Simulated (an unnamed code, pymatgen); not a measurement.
# From a powder pattern to the unit cell

The list is the powder pattern of one crystalline phase, taken with neutrons of λ = 1.594 Å. It contains La and Cr. Its calculated density is 6.50 g/cm³.

The pattern is calculated, not measured: kinematic powder neutron diffraction, constant wavelength, bound coherent scattering lengths of natural elements, Lorentz factor 1/(sin² θ cos θ), nuclear scattering alone (pymatgen; no thermal factor). Listed are lines of intensity 0.1 or more between 0° and 150°.

2θ in degrees (relative intensity): 25.200 (15), 35.938 (100), 44.400 (6.9), 51.735 (26), 58.391 (13), 64.599 (75), 76.196 (30), 81.754 (11), 87.235 (53), 92.690 (7.5), 98.170 (16), 103.726 (7.1), 109.418 (94), 121.520 (12), 128.169 (15), 135.492 (84), 143.933 (10)

Q: What are the crystal system, the lattice parameters and the possible space groups?

Take 1/d² = (2 sin θ/λ)² for each line. The values are whole multiples N of one number, 0.074917 Å⁻², so the metric is cubic with N = h² + k² + l².

```
 2θ (°)  1/d² (Å⁻²)   N       hkl  a = d√N (Å)
 25.200     0.07491   1       100       3.6536
 35.938     0.14983   2       110       3.6535
 44.400     0.22475   3       111       3.6535
 51.735     0.29967   4       200       3.6535
 58.391     0.37459   5       210       3.6535
 64.599     0.44950   6       211       3.6535
 76.196     0.59933   8       220       3.6535
 81.754     0.67425   9  221, 300       3.6535
 87.235     0.74917  10       310       3.6535
 92.690     0.82408  11       311       3.6535
 98.170     0.89900  12       222       3.6535
103.726     0.97391  13       320       3.6535
109.418     1.04883  14       321       3.6535
121.520     1.19866  16       400       3.6535
128.169     1.27358  17  410, 322       3.6535
135.492     1.34850  18  411, 330       3.6535
143.933     1.42341  19       331       3.6535
```

Cell: a = 3.6535 Å; volume 48.8 Å³.

In the true structure no condition holds for general hkl: the lattice is primitive. The space group sets no further condition on zones or rows. Absences alone leave P23, Pm-3, P432, P-43m and Pm-3m; intensities must choose among them.

The cell's mass is ρV/1.6605 = 191 u, which 1 × LaCr (190.90 u each) matches.

The pattern was computed from this structure, LaCr, Pm-3m (no. 221):

```csv
site,atom,x,y,z
1a,La,0,0,0
1b,Cr,1/2,1/2,1/2
```

A made-up structure: cell and coordinates come from a PBEsol relaxation of a made-up starting structure.

What the underlying runs cost (LaCr), all on 4 threads of Intel Xeon Platinum 8375C at 2.90GHz (Ice Lake), shared host:

| program | run | level | atoms | k-mesh | cutoff | wall time |
| --- | --- | --- | --- | --- | --- | --- |
| pymatgen | neutron powder pattern | – | – | – | – | 2 s |
| unnamed code | cell relaxation | PBEsol, spin-polarised | 2 | 8×8×8 | 420 eV | 11 s |

[Logs are printed without paths, hosts, clocks, repeated set-up lines and the standing remarks that a program may print on its own settings, such as how far it seeks lower states.]

[A formula made up here can match a known compound.]
